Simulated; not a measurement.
# Cr(110) / 3 × (3 V(110), 3 Cr(110)) / Cr(110): do interface resistances add?

Aim: resistance against the number of bilayers, first Cr(110) / 3 × (3 V(110), 3 Cr(110)) / Cr(110).

Program: an electronic-structure code. Level of theory: plane-wave DFT, PBE, PAW files; ballistic transport by layer matching (Landauer), zero bias; PAW set soft_1, in the first sound run; inputs show where later runs differ. Results are calculated unless marked as measured.

## Step 1: The starting structure

The cell holds 24 atoms: 15 Cr and 9 V. Its edges and angles: a = 2.498 Å, b = 2.498 Å, c = 51.790 Å, α = 90.0°, β = 90.0°, γ = 109.5°. It derives from Cr and V. Regions: lead, 9 atoms (9 Cr); films, 15 atoms (9 V and 6 Cr). The structure is stacked along c, and the current runs across the ab planes.

## Step 2: With 3 films

The film is laid into the lead at the lead's in-plane lattice, and the cell closes on the lead's own image. The mesh across the current, 30×30, is finer than the density's, because channels open and close sharply across the zone. Energies from -1 to 1 eV in steps of 0.036 eV cover the slope of the Fermi function at 300 K, so the program can form a conductance.

Input file input.yaml:

```yaml
crystal:
  lattice:
    - [1.44195, -2.0392252463, 0.0]
    - [1.44195, 2.0392252463, 0.0]
    - [0.0, 0.0, 51.7902350888]
  atoms:
    - { symbol: Cr, position: [0.0, 0.0, 0.0196873527] }
    - { symbol: Cr, position: [0.5, 0.5, 0.059062058] }
    - { symbol: Cr, position: [0.0, 0.0, 0.0984367634] }
    - { symbol: Cr, position: [0.5, 0.5, 0.1378114687] }
    - { symbol: V, position: [0.0, 0.0, 0.1802421225] }
    - { symbol: V, position: [0.5, 0.5, 0.2257287247] }
    - { symbol: V, position: [0.0, 0.0, 0.2712153269] }
    - { symbol: Cr, position: [0.5, 0.5, 0.3136459807] }
    - { symbol: Cr, position: [0.0, 0.0, 0.353020686] }
    - { symbol: Cr, position: [0.5, 0.5, 0.3923953913] }
    - { symbol: V, position: [0.0, 0.0, 0.4348260451] }
    - { symbol: V, position: [0.5, 0.5, 0.4803126473] }
    - { symbol: V, position: [0.0, 0.0, 0.5257992495] }
    - { symbol: Cr, position: [0.5, 0.5, 0.5682299033] }
    - { symbol: Cr, position: [0.0, 0.0, 0.6076046087] }
    - { symbol: Cr, position: [0.5, 0.5, 0.646979314] }
    - { symbol: V, position: [0.0, 0.0, 0.6894099678] }
    - { symbol: V, position: [0.5, 0.5, 0.73489657] }
    - { symbol: V, position: [0.0, 0.0, 0.7803831722] }
    - { symbol: Cr, position: [0.5, 0.5, 0.822813826] }
    - { symbol: Cr, position: [0.0, 0.0, 0.8621885313] }
    - { symbol: Cr, position: [0.5, 0.5, 0.9015632366] }
    - { symbol: Cr, position: [0.0, 0.0, 0.940937942] }
    - { symbol: Cr, position: [0.5, 0.5, 0.9803126473] }
kpoints:
  mp_grid: { grid: [16, 16, 1] }
hamiltonian:
  xc: pbe
  pseudopotentials: { kind: paw, paw: { folder: soft_1 } }
scf:
  occupations: { method: fermi_dirac, width: 0.1 }
output:
  transmission: { leads: [[0, 1]], kmesh: [30, 30], e_range: [-1.0, 1.0], de: 0.036 }
  write_potential: true
  write_density: true
  volumetric_format: npy
  elf: true
```

Started as:

```sh
dft run input.yaml --threads 4 --pin off --max-ram 8192MiB --backend cpu --events-out ev --progress --plain --runs-dir out
```

Numbers of over 12 decimals in the logs are rounded to 6 here.

What it wrote:

```text
Engine: dft, aarch64-unknown-linux-gnu
Pseudopotentials: kind: paw
Pseudopotential: Cr, paw, valence charge 14, recommended cutoff 420 eV (normal), soft_1/Cr.paw
Pseudopotential: V, paw, valence charge 13, recommended cutoff 420 eV (normal), soft_1/V.paw
Functional definition: PBE
  parameter kappa = 0.804
  parameter beta = 0.066725
  exchange = pbe_x(kappa = kappa, mu = beta*pi^2/3)
  correlation = pbe_c(beta = beta)
Crystal: 24 atoms, lattice volume = 304.574 Å³
Basis set: ecut = 420 eV, 5907 PW (Γ)
Bands: 197, of which v1, the nominal top of the filled ones, is band 164 counted from 1 (163 counted from 0)
Symmetry: 8 space group operations
Space group: Cmmm (ITA 65), of the structure as read, at distance tolerance 6.7e-5 Å
k-points: 73 of 256
Non-local potential: Cr, projectors of the file, l = 0: 3, l = 1: 2, l = 2: 3, l = 3: 1
Non-local potential: V, projectors of the file, l = 0: 3, l = 1: 2, l = 2: 3, l = 3: 1
PAW form: soft (Blöchl's): semilocal exchange-correlation on the pseudo side does not see the compensation charge
PAW one-centre angular grid: Cr, 590 points (default); XC on 64 Gauss nodes
PAW one-centre angular grid: V, 590 points (default); XC on 64 Gauss nodes
Initial density: superposition of atomic densities (chi_scale 0.1, normalization cell, long waves of neutral atoms (reshape's long-wave potential 2.82 eV rms, cloud 2.92 Å wide))
Initial wavefunctions: pseudopotential atomic-orbital guess
Functional: x = pbe(κ = 0.804, μ = 0.219515), c = pbe(β = 0.066725)
SCF iter   1: F=—  HF=-76938.398238 eV  |F-HF|=—  |Δ(HF+E_count)|=         —  Δρ=3.52e-1  dr2=5.17e3  ethr=3.10e-3  ⟨swp⟩=5.6  Hψ=49461  notcnv=0
preconditioner: auto → Kerker (q_TF=auto, 2.761 Å⁻¹)  [metal: Δε(μ)=0.001 eV  Ē_g=3.797 eV  σ=0.100 eV  W_gap=0.00  n_scr=88 (ndim 8)  ℏωp=24.7 eV  f_vac=0.000  D(μ)=31.69/eV (n_scr^D=400)]
SCF iter   2: F=—  HF=-76894.346668 eV  |F-HF|=—  |Δ(HF+E_count)|=    4.41e1  Δρ=1.81e-1  dr2=2.08e3  ethr=3.10e-3  ⟨swp⟩=3.9  Hψ=36622  notcnv=0  defer=6
SCF iter   3: F=—  HF=-76879.210358 eV  |F-HF|=—  |Δ(HF+E_count)|=    1.51e1  Δρ=3.76e-2  dr2=2.98e2  ethr=3.10e-3  ⟨swp⟩=6.3  Hψ=30769  notcnv=0  defer=3
SCF iter   4: F=—  HF=-76878.117827 eV  |F-HF|=—  |Δ(HF+E_count)|=    1.09e0  Δρ=1.23e-2  dr2=4.87e0  ethr=3.10e-3  ⟨swp⟩=5.7  Hψ=26491  notcnv=0  defer=2
SCF iter   5: F=—  HF=-76877.991623 eV  |F-HF|=—  |Δ(HF+E_count)|=   1.26e-1  Δρ=3.82e-3  dr2=3.16e0  ethr=1.49e-3  ⟨swp⟩=2.7  Hψ=17236  notcnv=0  defer=1
SCF iter   6: F=—  HF=-76877.988105 eV  |F-HF|=—  |Δ(HF+E_count)|=   3.52e-3  Δρ=1.28e-3  dr2=8.99e-2  ethr=9.68e-4  ⟨swp⟩=2.1  Hψ=15543  notcnv=0  defer=2
SCF iter   7: F=—  HF=-76877.988396 eV  |F-HF|=—  |Δ(HF+E_count)|=   2.90e-4  Δρ=4.13e-4  dr2=3.61e-2  ethr=2.75e-5  ⟨swp⟩=1.9  Hψ=15520  notcnv=0  defer=3
SCF iter   8: F=—  HF=-76877.988379 eV  |F-HF|=—  |Δ(HF+E_count)|=   1.71e-5  Δρ=1.11e-4  dr2=9.04e-4  ethr=1.10e-5  ⟨swp⟩=1.3  Hψ=15029  notcnv=0  defer=2
SCF iter   9: F=—  HF=-76877.988371 eV  |F-HF|=—  |Δ(HF+E_count)|=   7.71e-6  Δρ=5.33e-5  dr2=7.43e-4  ethr=2.76e-7  ⟨swp⟩=1.8  Hψ=15277  notcnv=0
SCF iter  10: F=—  HF=-76877.988374 eV  |F-HF|=—  |Δ(HF+E_count)|=   2.56e-6  Δρ=1.08e-5  dr2=2.87e-6  ethr=2.27e-7  ⟨swp⟩=1.0  Hψ=14411  notcnv=0
SCF iter  11: F=—  HF=-76877.988478 eV  |F-HF|=—  |Δ(HF+E_count)|=   1.04e-4  Δρ=5.09e-6  dr2=1.70e-6  ethr=8.78e-10  ⟨swp⟩=2.5  Hψ=19404  notcnv=0
SCF iter  12: F=-76877.988478 eV  HF=-76877.988478 eV  |F-HF|=8.07e-8  |Δ(HF+E_count)|=  1.75e-10  Δρ=1.56e-6  dr2=8.18e-8  ethr=3.06e-11  ⟨swp⟩=8.6  Hψ=49991  notcnv=0
SCF 1 converged in 12 iterations: F = -76877.988478 eV  dr2 = 8.18e-8
  greatest PAW one-centre occupation: 1.000 electrons in one spin orbital (limit 2), on the Cr atom at site 22 (counted from 0), in its partial waves of l = 0
transmission: 1571 of 15665 steps passed
transmission: 3139 of 15665 steps passed
[...]
transmission: 15665 of 15665 steps passed
SCF converged after 12 iterations
Free energy (F): -76877.988478 eV
Harris-Foulkes:  -76877.988478 eV  (|F-HF|=8.07e-8)
Internal energy: -76877.239452 eV  (E = F + TS)
E sigma→0 (E₀):  -76877.613965 eV
Entropy (-TS):   -0.749026 eV (-31.209 meV/atom)
Fermi energy:    17.504592 eV
--- Per-component energies (eV) ---
  E_band       = -3732.178858
  E_kinetic    = 7190.862718
  E_local      = -35494.205002  (includes V_loc(G=0)·N_el)
  E_nonlocal   = 1361.076329
  E_hartree    = 16341.416382
  E_xc         = -2775.932392
  E_vxc        = -3525.433450  (∫ρ·V_xc dr)
  E_paw        = -28401.801573  (= ΣΔE_a)
  E_vpaw       = -5947.294953  (= ΣTr[D̂ρ^β])
  E_aug_tail   = 0.022785  (compensation charges beyond the density's cutoff)
  E_ewald      = -35098.678699
  E_smearing   = -0.749026  (= −TS)
  E_closure    = 0.000000  (closes the sum)
  Σ components = -76877.988478   (vs F -76877.988478, Δ=0.00e0)
--- Band table (eV; the first three rows and the last of 73) ---
  k-point 0: bands = [... 160 lower, 17.0906, 17.1015, 17.2276, 17.2298, 17.2470, 17.2503, 17.2555, 17.3221, ... 29 higher]
  k-point 1: bands = [... 160 lower, 17.0832, 17.1321, 17.1484, 17.2496, 17.2632, 17.2949, 17.3223, 17.3623, ... 29 higher]
  k-point 2: bands = [... 160 lower, 17.0980, 17.1078, 17.1276, 17.1352, 17.1932, 17.1942, 17.2224, 17.3073, ... 29 higher]
  k-point 72: bands = [... 160 lower, 18.2807, 18.2820, 18.3394, 18.3798, 18.4014, 18.4519, 18.4980, 18.5498, ... 29 higher]
--- Transmission ---
  basis      : 51 plane waves across, 65 finite elements along
  points     : 241, standing for a mesh of 30 x 30
  filling    : by the input's occupations and mesh, since the crystals that have channels conduct as metals do. If one of these is a semiconductor, that mesh has misplaced its level
  energies   : 56 from -1.000000 to 0.980000 eV about the Fermi level, 0.036000 eV apart; the leads are filled to 0.000000 eV, and channels, transmission and decay are at 0.008000 eV
  crystal 0  : Cr1, at the sites [0, 1], period 2.0392 Å, over 18.35 Å; its Hamiltonian steps by up to 2.5 meV
    offset         : up to 0.0000 Å between an atom of the period and one for which it stands
    filled         : 20.8 meV under the level at which it is neutral
    channels       : 8.288889e-1 a spin
    conductance    : 1.1172e15 S/m² at 300 K; may be off by some 0.0 % by where its bands' edges are placed, 6.6 % from the k-mesh, 1.5 % from the distance to neutral
    slowest decay  : 0.0338 /Å at (0.3000, 0.1000)
  junction   : crystal 0 to crystal 0, -0.70 to 49.05 Å
    transmission   : 2.954491e-1 a spin
    conductance    : 3.9922e14 S/m² at 300 K (3.9955e14 on every other point, 3.9978e14 on every other energy)
    error estimate : 0.1 % from the energy spacing and 0.2 % from band edges of the leads and from resonances (wavevectors taken as independent; lower de), 11.4 % from the k-mesh, 144.6 % from the steps of its leads' Hamiltonians or their offsets (lay more layers), 0.8 % from the distance to neutral
    resistance     : 1.6099e-3 Ω µm² beyond half of each lead's own
```

The job ended after 9 min (4 threads of Arm Neoverse V2, shared host; peak memory 3.5 GiB).

Reading the cycles: dr2 is the Hartree energy of the density residual (eV), the measure of convergence; HF is the Harris–Foulkes estimate of the energy, which meets the free energy F at convergence.

This run has no spin polarisation, although Cr and V can carry a moment.

This step gave:

```yaml
free_energy: -76877.9885 eV
energy_at_zero_smearing: -76877.6140 eV
fermi_energy: 17.50 eV
cell_area: 5.881 Å²
step_of_the_lead_s_potential: 2.5 meV
ballistic_conductance_of_the_lead: 1.12e15 S/m²
estimated_errors_of_the_lead_s_conductance: 0, 6.6, 1.5 % (band edges, k-mesh, distance from neutral)
lead_conductance_per_cell: 0.8480 G₀
conductance_of_the_junction: 3.99e14 S/m²
junction_conductance_per_cell: 0.3030 G₀
estimated_errors_of_the_junction_s_conductance: 0.1, 0.2, 11.4, 144.6, 0.8 % (energy step, band edges, k-mesh, leads' steps, distance from neutral)
area_resistance_that_the_stack_adds_contact_term_taken_off_spin_by_spin: 1.610 fΩ m²
```

Per spin. Table of transmission, zone mean by energy, zero at the Fermi level:

| energy (eV) | transmission, zone mean |
| --- | --- |
| -1.000 | 0.394 |
| -0.964 | 0.405 |
| -0.928 | 0.412 |
| -0.892 | 0.374 |
| -0.856 | 0.375 |
| -0.784 | 0.311 |
| -0.748 | 0.322 |
| -0.676 | 0.281 |
| -0.640 | 0.262 |
| -0.568 | 0.251 |
| -0.532 | 0.255 |
| -0.460 | 0.296 |
| -0.424 | 0.325 |
| -0.352 | 0.319 |
| -0.316 | 0.297 |
| -0.244 | 0.324 |
| -0.208 | 0.330 |
| -0.136 | 0.331 |
| -0.100 | 0.321 |
| -0.028 | 0.304 |
| 0.008 | 0.295 |
| 0.080 | 0.305 |
| 0.116 | 0.301 |
| 0.188 | 0.295 |
| 0.224 | 0.311 |
| 0.296 | 0.325 |
| 0.332 | 0.335 |
| 0.404 | 0.289 |
| 0.440 | 0.277 |
| 0.512 | 0.258 |
| 0.548 | 0.259 |
| 0.620 | 0.281 |
| 0.656 | 0.269 |
| 0.728 | 0.296 |
| 0.764 | 0.287 |
| 0.836 | 0.284 |
| 0.872 | 0.275 |
| 0.944 | 0.268 |
| 0.980 | 0.271 |

Per spin. The open channels, zone mean, lead by energy, zero at the Fermi level:

| energy (eV) | open channels, zone mean, lead |
| --- | --- |
| -1.000 | 1.51 |
| -0.892 | 1.33 |
| -0.820 | 1.05 |
| -0.712 | 0.907 |
| -0.640 | 0.864 |
| -0.532 | 0.831 |
| -0.424 | 0.811 |
| -0.352 | 0.789 |
| -0.244 | 0.813 |
| -0.136 | 0.816 |
| -0.064 | 0.842 |
| 0.008 | 0.829 |
| 0.044 | 0.882 |
| 0.116 | 0.922 |
| 0.224 | 0.973 |
| 0.332 | 1.28 |
| 0.404 | 1.35 |
| 0.512 | 1.53 |
| 0.620 | 1.61 |
| 0.692 | 1.76 |
| 0.800 | 1.81 |
| 0.872 | 1.74 |
| 0.980 | 1.70 |

Transmission over k1 and k2. At 0.0080 eV from the Fermi level.

log10 of the mean of each cell; the least values stand at a floor. Values, 12 rows by 16 columns:
```
 0.2  0.1 -0.5 -0.3 -5.7 -5.7 -1.6 -0.1  0.2  0.0 -5.7 -5.7 -0.7 -0.1  0.0  0.1
-0.4 -0.5 -1.3 -0.9 -1.4 -5.7 -5.7 -5.7 -0.6 -0.9 -4.7 -2.2 -0.7  0.0  0.0 -0.1
-0.5 -0.4 -1.1 -1.3 -0.7 -1.0 -1.5 -5.7 -5.7 -5.7 -3.8 -1.1 -0.8 -0.4 -0.4 -0.4
-5.7 -5.7 -1.9 -1.1 -0.4 -0.5 -1.5 -4.7 -2.5 -1.5 -1.0 -0.6 -1.4 -1.4 -5.7 -5.7
-0.7 -1.9 -5.7 -5.7 -1.1 -3.3 -0.9 -0.7 -0.2 -0.3 -0.2 -1.5 -5.5 -4.8 -0.9 -0.5
 0.2 -0.1 -1.3 -5.7 -5.7 -1.9 -0.5 -1.2 -1.1 -0.3 -0.4 -2.5 -5.7 -5.7 -0.1  0.2
 0.1  0.1 -0.9 -5.7 -5.1 -0.8 -0.2 -0.3 -0.9 -0.6 -1.3 -3.9 -5.7 -5.7 -1.5 -0.1
-5.7 -5.7 -4.8 -3.8 -3.6 -0.7 -0.3 -0.3 -0.9 -1.0 -2.7 -0.8 -1.1 -5.7 -5.7 -5.7
-5.7 -5.7 -2.2 -0.9 -0.9 -0.9 -4.4 -5.4 -5.7 -3.9 -0.7 -0.3 -0.6 -1.1 -5.7 -5.7
-0.2 -0.2 -0.1 -0.2 -0.9 -2.2 -4.9 -5.7 -5.7 -5.7 -3.7 -1.0 -1.2 -2.0 -0.6 -0.5
-0.1  0.0  0.0 -0.2 -5.7 -5.7 -1.3 -0.1 -0.3 -1.8 -5.7 -5.7 -0.9 -0.6 -0.5  0.0
 0.2  0.1 -0.1 -0.2 -5.7 -5.7 -1.0  0.2  0.2 -0.2 -5.7 -5.7 -0.8 -0.3 -0.2  0.2
```
Columns: k1 (b1) from -0.5 to 0.467; rows upwards: k2 (b2) from -0.5 to 0.467.

Open channels over k1 and k2. At 0.0080 eV from the Fermi level.

Values, 12 rows by 16 columns, each cell a mean:
```
2.00 1.92 1.11 0.73 0.00 0.00 0.05 1.23 2.00 1.20 0.00 0.00 0.20 1.00 1.05 1.80
1.20 1.12 1.00 1.37 0.64 0.00 0.00 0.00 0.40 0.24 0.35 0.40 0.31 1.00 1.00 1.00
0.40 0.40 1.07 2.29 2.00 1.36 0.16 0.00 0.00 0.24 0.95 1.00 1.00 0.71 0.40 0.40
0.00 0.00 0.13 1.25 2.16 3.07 2.37 0.40 0.59 0.88 1.35 1.08 1.00 0.87 0.00 0.00
0.40 0.03 0.00 0.00 0.91 2.43 1.32 1.11 1.20 1.12 1.13 1.03 0.72 0.35 0.24 0.40
2.00 1.31 0.11 0.00 0.00 0.67 1.05 1.91 2.00 1.60 1.00 0.52 0.00 0.00 1.20 2.00
1.60 1.60 0.21 0.05 0.36 1.00 1.05 1.80 1.80 1.27 1.13 0.49 0.00 0.00 0.05 1.23
0.00 0.00 0.27 0.85 1.00 1.48 1.16 1.00 1.00 1.32 2.63 2.95 0.85 0.00 0.00 0.00
0.00 0.00 0.27 0.96 1.00 1.00 0.96 0.40 0.00 0.32 2.32 2.16 2.00 1.31 0.00 0.00
0.80 0.80 0.80 0.85 0.89 1.00 0.51 0.00 0.00 0.00 0.13 1.25 2.16 2.11 0.80 0.80
1.41 1.12 1.00 0.73 0.00 0.00 0.08 1.20 0.83 0.03 0.00 0.00 0.20 1.00 1.15 1.60
2.00 1.76 1.05 0.73 0.00 0.00 0.13 2.00 2.00 0.99 0.00 0.00 0.20 1.00 1.60 2.00
```
Columns: k1 (b1) from -0.5 to 0.467; rows upwards: k2 (b2) from -0.5 to 0.467.

Valence density in the ca plane at fractional y = 0.000, with atoms of Cr and V within 0.2 Å of it. It is the smooth field of the valence electrons, not physical close to the nuclei.

Ten steps, logarithmic in the rise over the least value, from '0' (0 e/Å³) to '9' (19 e/Å³), each cell a mean:
```
48984100000379851000001488730000000158873000
25752000000156631000000356520000000035652000
12321000100023210001000023200000000002320000
01110001100001100001000001000000000000100000
01210001100012100001000012100000000001210000
14541000000135420000000245410000000024541000
37874100000268841000000478730000000047863000
48985100000389961000001589840000000158974000
```
Columns run along c (16.0 Å, from fractional 0.00 to 0.31 of the cell), rows up along a (2.5 Å). Atoms in or near the plane, at fractional coordinates: Cr at (0.02, 0.00), Cr at (0.10, 0.00), V at (0.18, 0.00), V at (0.27, 0.00).

ELF in the ca plane at fractional y = 0.000, with atoms of Cr and V within 0.2 Å of it. It is the smooth field of the valence electrons, not physical close to the nuclei.

Ten even steps from '0' (0.16) to '9' (0.89), each cell a mean:
```
16862133231158730332330377620332243037762133
03530132132025411321230146401321133014630132
10101331123101103321232012003321123201200332
31113431124321124311234210124311124421013432
20102431124211013311233101014321124310101332
02320231123013201321231034202321123103420232
15751132232047620322330267610332233026751132
27983033331169840333330477730343343047773033
```
Columns run along c (16.0 Å, from fractional 0.00 to 0.31 of the cell), rows up along a (2.5 Å). Atoms in or near the plane, at fractional coordinates: Cr at (0.02, 0.00), Cr at (0.10, 0.00), V at (0.18, 0.00), V at (0.27, 0.00).

Electrostatic potential energy in the ca plane at fractional y = 0.000, with atoms of Cr and V within 0.2 Å of it. With pseudopotentials it is smooth inside the atoms' cores, unlike the true potential.

Values in eV, 5 rows by 16 columns, each cell a mean:
```
-10  -6  17  17  -8  -8  17  18  -4 -19  15  17  17 -15 -11  18
  5   8  16  17   7   7  17  17  11   1  18  15  18   4   7  17
 15  16  16  17  15  15  17  16  16  13  18  14  18  14  15  17
 -3   1  17  17  -1  -1  17  17   4 -10  17  16  18  -5  -2  17
-10  -7  17  17  -9  -9  17  18  -7 -20  13  18  17 -17 -14  18
```
Columns run along c (16.0 Å, from fractional 0.00 to 0.31 of the cell; values clipped at the 3rd and 97th percentile), rows up along a (2.5 Å). Atoms in or near the plane, at fractional coordinates: Cr at (0.02, 0.00), Cr at (0.10, 0.00), V at (0.18, 0.00), V at (0.27, 0.00).

The lead's potential steps by 2.5 meV from period to period, small in itself. The program estimates the junction's conductance to 11 % from the k-mesh, 0.8 % from the leads' distance from neutral and 145 % from their steps; more lead layers would test the latter.

By hand: 1/G − 1/G_lead = 1/0.3992 − 1/1.117 = 1.61 fΩ m² with G in 10¹⁵ S/m².

(Part 1 of 2 ends here.)

[Logs are printed without paths, hosts, clocks, repeated set-up lines and the standing remarks that a program may print on its own settings, such as how far it seeks lower states.]

[Hosts, paths, dates, database ids (printed as entryN), source tags and the programs' standing remarks are cut or masked in the printed files.]
